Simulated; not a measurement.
# ZnTe2H2: complex band structure, part 3 of 4

Wanted: the relaxed cell of ZnTe2H2, its band edges and its decay constants. It is built by putting Zn for Cd, Te for O in the CdH2O2 structure of space group P-3m1, with the volume rescaled by atomic radii. The parent structure comes from the Materials Project.

PBE DFT, plane waves, PAW files (the session's first sound run).

So far, gap on path (eV): step 3 (the bulk crystal and its band edges) 0.633.

The structure was built from a prototype and need not be the compound's stable phase.

### 6. Complex bands, plane (100), k-mesh 6×4×6

Level of this step: PBE DFT, plane waves, PAW files; complex bands by layer matching along the plane's normal.

The same for the (100) plane, at (0, 0), (0, -0.0391) and (0.2865, -0.0391), to see how the decay depends on direction.

input.yaml reads:

```yaml
crystal:
  lattice:
    - [4.454684708, 0.0, 0.0]
    - [0.0, 7.479271587, 0.0]
    - [2.227342354, 0.0, 3.857870123]
  atoms:
    - { symbol: Zn, position: [0.0, 0.0, 0.0] }
    - { symbol: H, position: [0.6666666667, 0.5940758743, 0.6666666667] }
    - { symbol: H, position: [0.3333333333, 0.4059241257, 0.3333333333] }
    - { symbol: Te, position: [0.6666666667, 0.8195866043, 0.6666666667] }
    - { symbol: Te, position: [0.3333333333, 0.1804133957, 0.3333333333] }
kpoints:
  mp_grid: { grid: [6, 4, 6] }
scf:
  occupations: { method: fixed }
hamiltonian:
  xc: pbe
output:
  eigenvalues: true
  transmission:
    leads: [[0, 0]]
    kpoints: [[0.0, 0.0], [0.0, -0.0391], [0.2865, -0.0391]]
    e_range: [-1.0, 1.63]
    de: 0.07
```

The run is started by

```bash
$ dft run input.yaml --threads 2 --pin off --max-ram 4096MiB --backend cpu --events-out ev --progress --plain --runs-dir out
```

Numbers of over 12 decimals in the logs are rounded to 6 here.

Output:

```text
[...]
Crystal: 5 atoms, lattice volume = 128.536 Å³
Basis set: ecut = 420 eV, 2563 PW (Γ)
Bands: 28, of which v1, the nominal top of the filled ones, is band 23 counted from 1 (22 counted from 0)
Symmetry: 12 space group operations
[...]
k-points: 24 of 144
[...]
SCF iter   1: F=—  HF=-17310.105146 eV  |F-HF|=—  |Δ(HF+E_count)|=         —  Δρ=2.91e-3  dr2=1.53e-2  ethr=1.77e-3  ⟨swp⟩=5.0  Hψ=2691  notcnv=0  defer=68
[...]
SCF iter   8: F=-17310.102897 eV  HF=-17310.102897 eV  |F-HF|=3.81e-8  |Δ(HF+E_count)|=   7.19e-7  Δρ=3.10e-6  dr2=1.76e-8  ethr=2.17e-10  ⟨swp⟩=10.3  Hψ=2877  notcnv=0
SCF 1 converged in 8 iterations: F = -17310.102897 eV  dr2 = 1.76e-8
[...]
transmission: 5 of 15 steps passed
transmission: 10 of 15 steps passed
transmission: 15 of 15 steps passed
SCF converged after 8 iterations
Free energy (F): -17310.102897 eV
[...]
Internal energy: -17310.102897 eV  (E = F + TS)
E sigma→0 (E₀):  -17310.102897 eV
Fermi energy:    4.285117 eV
[...]
--- Band table (eV; the first three rows and the last of 24) ---
  k-point 0: bands = [... 19 lower, 3.7081, 3.7081, 3.7805, 3.7805, 4.9244, 6.5768, 7.5981, 8.8647, ... 1 higher]
  k-point 1: bands = [... 19 lower, 2.1070, 2.9666, 3.1800, 4.2188, 6.0585, 6.9784, 7.6748, 9.0628, ... 1 higher]
  k-point 2: bands = [... 19 lower, 1.2090, 2.2431, 2.3189, 4.2851, 5.9355, 7.0679, 8.4244, 9.2002, ... 1 higher]
  k-point 23: bands = [... 19 lower, -0.4841, 2.3838, 2.8056, 2.8056, 7.1933, 7.2526, 7.2526, 10.0399, ... 1 higher]
--- Transmission ---
  basis      : 299 plane waves across, 5 finite elements along
  points     : 3, as listed
[...]
crystal 0  : H2Te2Zn1, at the sites [0, 0], period 3.8579 Å: whole cells are its period
[...]
channels       : 0.000000e0 a spin
[...]
slowest decay  : 0.0754 /Å at (0.0000, 0.0000)
```

Run time: 66 s. Hardware: 2 threads of Arm Neoverse V2, shared host; peak memory 0.89 GiB; 2.2 min of CPU time.

Numbers from this step:

```
decay constant at the filling level, zone centre          : 0.07536 Å⁻¹
decay constant at the filling level, slowest listed point : 0.0754 Å⁻¹
```

K parallel (0, 0); values up to 1.5 1/Å, a degenerate pair printed once or twice; energies at which all values exceed this have no row. Table of Im kz of the slowest decaying states by energy, zero at the highest filled level on the SCF mesh:

```
energy (eV)  decay 1 (Å⁻¹)  decay 2 (Å⁻¹)  decay 3 (Å⁻¹)  decay 4 (Å⁻¹)
      -1.00          0.690          0.773          0.998           1.03
      -0.79          0.654          0.711           1.01           1.01
      -0.65          0.630          0.663          0.992           1.02
      -0.44         0.0446          0.576          0.593          0.970
      -0.23         0.0957          0.448          0.556          0.948
      -0.09         0.0935          0.131          0.285          0.530
      -0.02         0.0913          0.145          0.517          0.925
       0.12         0.0873          0.165          0.253          0.489
       0.26         0.0805          0.179          0.330          0.460
       0.47         0.0597          0.192          0.392          0.413
       0.68          0.198          0.360          0.431          0.838
       0.82          0.199          0.319          0.449          0.820
       1.03          0.197          0.244          0.469          0.792
       1.24          0.128          0.190          0.483          0.765
       1.38          0.183          0.490          0.746          0.764
       1.59          0.168          0.497          0.717          0.717
```

K parallel (0, 0). The Re kz of states that move upwards by energy, zero at the highest filled level on the SCF mesh:

```
energy (eV)  channel 1 (Å⁻¹)  channel 2 (Å⁻¹)  channel 3 (Å⁻¹)
      -1.00           -0.243           -0.163          -0.0969
      -0.93           -0.224           -0.139          -0.0855
      -0.86           -0.204           -0.115          -0.0737
      -0.79           -0.184          -0.0902          -0.0610
      -0.72           -0.163          -0.0652          -0.0471
      -0.65           -0.139          -0.0389          -0.0309
      -0.58           -0.112         -0.00571         -0.00526
      -0.51          -0.0743                -                -
      -0.44           0.0383                -                -
      -0.37           0.0702                -                -
      -0.30            0.104                -                -
      -0.23            0.143                -                -
      -0.16            0.188                -                -
      -0.09            0.246                -                -
      -0.02           -0.684            0.344                -
       0.05                -                -                -
       0.12                -                -                -
       0.19                -                -                -
       0.26                -                -                -
       0.33                -                -                -
       0.40                -                -                -
       0.47                -                -                -
       0.54                -                -                -
       0.61                -                -                -
       0.68           0.0324                -                -
       0.75           0.0550                -                -
       0.82           0.0723                -                -
       0.89           0.0877                -                -
       0.96            0.102                -                -
       1.03            0.116                -                -
       1.10            0.130                -                -
       1.17            0.143                -                -
       1.24            0.157                -                -
       1.31            0.170                -                -
       1.38           -0.699            0.184                -
       1.45           -0.646            0.198                -
       1.52           -0.605            0.213                -
       1.59           -0.570            0.228                -
```

K parallel (0, -0.0391); values up to 1.5 1/Å, a degenerate pair printed once or twice; energies at which all values exceed this have no row. Table of Im kz of the slowest decaying states by energy, zero at the highest filled level on the SCF mesh:

```
energy (eV)  decay 1 (Å⁻¹)  decay 2 (Å⁻¹)  decay 3 (Å⁻¹)  decay 4 (Å⁻¹)
      -1.00          0.690          0.772          0.967           1.02
      -0.79          0.653          0.710          0.983          0.998
      -0.65          0.629          0.662          0.982          0.994
      -0.44         0.0429         0.0461          0.574          0.593
      -0.23         0.0936         0.0982          0.447          0.556
      -0.09         0.0947          0.131          0.282          0.530
      -0.02         0.0923          0.145          0.517          0.911
       0.12         0.0884          0.165          0.250          0.257
       0.26         0.0817          0.179          0.328          0.332
       0.47         0.0616          0.192          0.391          0.394
       0.68          0.198          0.360          0.429          0.432
       0.82          0.199          0.319          0.447          0.450
       1.03          0.197          0.244          0.467          0.470
       1.24          0.128          0.190          0.481          0.484
       1.38          0.183          0.488          0.491          0.727
       1.59          0.168          0.495          0.498          0.699
```

K parallel (0, -0.0391). Table of Re kz of states that move upwards by energy, zero at the highest filled level on the SCF mesh:

```
energy (eV)  channel 1 (Å⁻¹)  channel 2 (Å⁻¹)  channel 3 (Å⁻¹)
      -1.00           -0.245           -0.162          -0.0972
      -0.93           -0.226           -0.138          -0.0859
      -0.86           -0.206           -0.114          -0.0740
      -0.79           -0.186          -0.0895          -0.0614
      -0.72           -0.164          -0.0643          -0.0476
      -0.65           -0.140          -0.0380          -0.0316
      -0.58           -0.113         -0.00649         -0.00503
      -0.51          -0.0741                -                -
      -0.44           0.0396                -                -
      -0.37           0.0717                -                -
      -0.30            0.106                -                -
      -0.23            0.145                -                -
      -0.16            0.190                -                -
      -0.09            0.250                -                -
      -0.02           -0.679            0.353                -
       0.05                -                -                -
       0.12                -                -                -
       0.19                -                -                -
       0.26                -                -                -
       0.33                -                -                -
       0.40                -                -                -
       0.47                -                -                -
       0.54                -                -                -
       0.61                -                -                -
       0.68           0.0280                -                -
       0.75           0.0523                -                -
       0.82           0.0701                -                -
       0.89           0.0858                -                -
       0.96            0.100                -                -
       1.03            0.114                -                -
       1.10            0.128                -                -
       1.17            0.141                -                -
       1.24            0.155                -                -
       1.31            0.169                -                -
       1.38           -0.708            0.183                -
       1.45           -0.655            0.197                -
       1.52           -0.614            0.212                -
       1.59           -0.579            0.227                -
```

K parallel (0.2865, -0.0391); values up to 1.5 1/Å, a degenerate pair printed once or twice; energies at which all values exceed this have no row. The Im kz of the slowest decaying states by energy, zero at the highest filled level on the SCF mesh:

```
energy (eV)  decay 1 (Å⁻¹)  decay 2 (Å⁻¹)  decay 3 (Å⁻¹)  decay 4 (Å⁻¹)
      -1.00          0.292          0.293          0.734           1.00
      -0.93          0.298          0.299          0.730          1.000
      -0.79          0.307          0.309          0.723          0.997
      -0.72         0.0268          0.310          0.312          0.719
      -0.58         0.0298          0.313          0.317          0.711
      -0.51         0.0153          0.314          0.318          0.706
      -0.37          0.315          0.319          0.697          0.984
      -0.30          0.314          0.319          0.693          0.981
      -0.16          0.312          0.317          0.683          0.976
      -0.09          0.311          0.316          0.678          0.973
      -0.02          0.309          0.314          0.673          0.970
       0.05         0.0558         0.0597          0.307          0.312
       0.12         0.0885         0.0919          0.304          0.310
       0.26          0.128          0.132          0.298          0.304
       0.33          0.143          0.146          0.295          0.301
       0.47          0.165          0.170          0.287          0.294
       0.54          0.175          0.179          0.282          0.290
       0.68          0.190          0.195          0.272          0.280
       0.75          0.196          0.202          0.266          0.275
       0.89          0.207          0.213          0.253          0.262
       0.96          0.212          0.218          0.245          0.255
       1.10          0.221          0.226          0.228          0.237
       1.17          0.215          0.225          0.227          0.233
       1.31          0.191          0.200          0.237          0.239
       1.38          0.178          0.187          0.239          0.240
       1.52          0.146          0.158          0.241          0.242
       1.59          0.126          0.141          0.240          0.241
```

At the listed wavevectors the last open channel is at -0.02 eV and the next at +0.68 eV on the grid. At +0.33 eV, the grid energy nearest the filling level (the middle of the gap on the SCF mesh), the slowest state at the listed wavevectors decays with κ = 0.0754 Å⁻¹, its amplitude falling by e over 13 Å; the first such run, plane (001), gave 0.171 Å⁻¹.

### 7. Band edges at another level, cutoff 500 eV

This step: r2SCAN DFT, plane waves, PAW files.

The edges again with r2SCAN, at the same atoms. Against that run the cutoff is 500 eV against 420.

input.yaml reads:

```yaml
crystal:
  lattice:
    - [4.4546847078, 0.0, 0.0]
    - [-2.2273423539, 3.8578701228, 0.0]
    - [0.0, 0.0, 7.4792715871]
  atoms:
    - { symbol: Zn, position: [0.0, 0.0, 0.0] }
    - { symbol: H, position: [0.6666666667, 0.3333333333, 0.5940758743] }
    - { symbol: H, position: [0.3333333333, 0.6666666667, 0.4059241257] }
    - { symbol: Te, position: [0.6666666667, 0.3333333333, 0.8195866043] }
    - { symbol: Te, position: [0.3333333333, 0.6666666667, 0.1804133957] }
kpoints:
  mp_grid: { grid: [6, 6, 4] }
  band_path: { path: [VBM, CBM], npoints: 30 }
scf:
  occupations: { method: fixed }
hamiltonian:
  xc: r2scan
output:
  eigenvalues: true
```

Output:

```text
[...]
Crystal: 5 atoms, lattice volume = 128.536 Å³
Basis set: ecut = 500 eV, 3249 PW (Γ), exchange–correlation on 144×144×240 points (64 copies of the dense FFT grid, shifted against one another)
Bands: 28, of which v1, the nominal top of the filled ones, is band 23 counted from 1 (22 counted from 0)
Symmetry: 12 space group operations
[...]
k-points: 24 of 144
[...]
SCF iter   1: F=—  HF=-17346.772813 eV  |F-HF|=—  |Δ(HF+E_count)|=         —  Δρ=9.09e-3  dr2=6.09e-2  dr2_τ=8.67e-3  ethr=1.77e-3  ⟨swp⟩=5.0  Hψ=2687  notcnv=0  defer=68
[...]
SCF iter   8: F=-17346.746037 eV  HF=-17346.746037 eV  |F-HF|=3.22e-8  |Δ(HF+E_count)|=   5.55e-7  Δρ=3.12e-6  dr2=2.52e-8  dr2_τ=2.97e-10  ethr=2.17e-10  ⟨swp⟩=10.5  Hψ=2856  notcnv=0
SCF 1 converged in 8 iterations: F = -17346.746037 eV  dr2 = 2.52e-8
[...]
SCF converged after 8 iterations
Free energy (F): -17346.746037 eV
[...]
Internal energy: -17346.746037 eV  (E = F + TS)
E sigma→0 (E₀):  -17346.746037 eV
Fermi energy:    4.033941 eV
[...]
--- Band table (eV; the first three rows and the last of 24) ---
  k-point 0: bands = [... 19 lower, 3.4406, 3.4406, 3.5219, 3.5219, 5.1663, 6.6929, 7.6963, 9.0370, ... 1 higher]
  k-point 1: bands = [... 19 lower, 3.4521, 3.4521, 3.5136, 3.5136, 5.5069, 6.7899, 7.6849, 8.9712, ... 1 higher]
  k-point 2: bands = [... 19 lower, 3.4693, 3.4693, 3.4997, 3.4997, 5.8461, 6.9382, 7.6353, 8.7451, ... 1 higher]
  k-point 23: bands = [... 19 lower, -0.8577, 2.0890, 2.5327, 2.5327, 7.3212, 7.3780, 7.3780, 10.0822, ... 1 higher]
```

Elapsed: 23 s, on 2 threads; peak memory 0.67 GiB; 46 s of CPU time.

Numbers from this step:

| Item | Value |
| --- | --- |
| free energy | -17346.7460 eV |
| Fermi energy | 4.034 eV |
| gap on the k-mesh | 1.132 eV |
| gap on path | 1.127 eV, by band count; negative where bands overlap |
| direct gap on path | 1.626 eV |

Electronic bands along the path, in eV, zero at the Fermi level (highest filled level under fixed occupations); v1 is the highest filled band, c1 the lowest empty one:

```
  point     v4     v3     v2     v1    c1    c2    c3    c4
    VBM  -3.02  -1.86  -1.80   0.01  2.20  3.03  4.46  5.15
halfway  -1.91  -1.24  -0.93  -0.11  2.02  3.13  3.59  5.08
    CBM  -0.59  -0.59  -0.51  -0.51  1.13  2.66  3.66  5.00
```

The searched edges give 1.13 eV, against 1.13 eV on the mesh.

(Continued in part 4 of 4.)

[Logs are printed without paths, hosts, clocks, repeated set-up lines and the standing remarks that a program may print on its own settings, such as how far it seeks lower states.]

[Hosts, paths, dates, database ids (printed as entryN), source tags and the programs' standing remarks are cut or masked in the printed files.]
